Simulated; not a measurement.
Computed results, one entry a study.

```
! title: Simulated STM of honeycomb BAs on Al(111)
! method: plane-wave DFT, PBE-D3(BJ), built-in PAW; Tersoff-Hamann images (and 1 further level or step)
! program: unnamed code
! settings of one run: cutoff 420 eV, 12×12×1 k-mesh, Fermi-Dirac occupations, smearing width 0.05 eV, surface honeycomb BAs on Al(111), biases (-0.3, -1, -2, 0.3, 1, 2) V, heights (3, 5) Å
! cost: 4 runs, 5.7 min in all on 4 threads of Arm Neoverse V1, shared host (the runs of this entry)
! notes: The program’s warnings: xc potential rough in thin density. The metal is strained in the plane to fit the layer, and one registry was run. Spin-orbit coupling is left out.
! work function: 4.63 eV
! filled states, sample bias -0.3 V, setpoint the mean density at 3 Å: corrugation 0.67 Å, highest over As
! filled states, sample bias -0.3 V, setpoint the mean density at 5 Å: corrugation 0.36 Å, highest over As
! filled states, sample bias -1 V, setpoint the mean density at 3 Å: corrugation 0.55 Å, highest over As
! filled states, sample bias -1 V, setpoint the mean density at 5 Å: corrugation 0.24 Å, highest over As
! filled states, sample bias -2 V, setpoint the mean density at 3 Å: corrugation 0.44 Å, highest over As
! filled states, sample bias -2 V, setpoint the mean density at 5 Å: corrugation 0.16 Å, highest over As
! empty states, sample bias +0.3 V, setpoint the mean density at 3 Å: corrugation 0.50 Å, highest over As
! empty states, sample bias +0.3 V, setpoint the mean density at 5 Å: corrugation 0.22 Å, highest over As
! empty states, sample bias +1 V, setpoint the mean density at 3 Å: corrugation 0.33 Å, highest over As
! empty states, sample bias +1 V, setpoint the mean density at 5 Å: corrugation 0.070 Å, highest over As
! empty states, sample bias +2 V, setpoint the mean density at 3 Å: corrugation 0.29 Å, highest over As
! empty states, sample bias +2 V, setpoint the mean density at 5 Å: corrugation 0.059 Å, highest over As
CELL_PARAMETERS angstrom
5.87165 0.00000 0.00000
-2.93583 5.08500 0.00000
0.00000 0.00000 27.01481
ATOMIC_POSITIONS crystal
Al 0.00000 0.00000 0.31464
Al 0.00000 0.50000 0.31464
Al 0.50000 0.00000 0.31464
Al 0.50000 0.50000 0.31464
Al 0.33333 0.16667 0.40120
Al 0.33333 0.66667 0.40120
Al 0.83333 0.16667 0.40120
Al 0.83333 0.66667 0.40120
Al 0.17204 0.34137 0.48368
Al 0.16667 0.83333 0.48337
Al 0.65863 0.33067 0.48368
Al 0.66933 0.82796 0.48368
Al 0.01964 0.01896 0.56348
Al 0.98104 0.50068 0.56348
Al 0.49932 0.98036 0.56348
Al 0.50000 0.50000 0.57409
As 0.50000 0.50000 0.66922
As 0.83333 0.16667 0.66042
As 0.16667 0.83333 0.66486
B 0.49453 0.82581 0.63786
B 0.83128 0.50547 0.63786
B 0.17419 0.16872 0.63786
```

[Logs are printed without paths, hosts, clocks, repeated set-up lines and the standing remarks that a program may print on its own settings, such as how far it seeks lower states.]

[Hosts, paths, dates, database ids (printed as entryN), source tags and the programs' standing remarks are cut or masked in the printed files.]
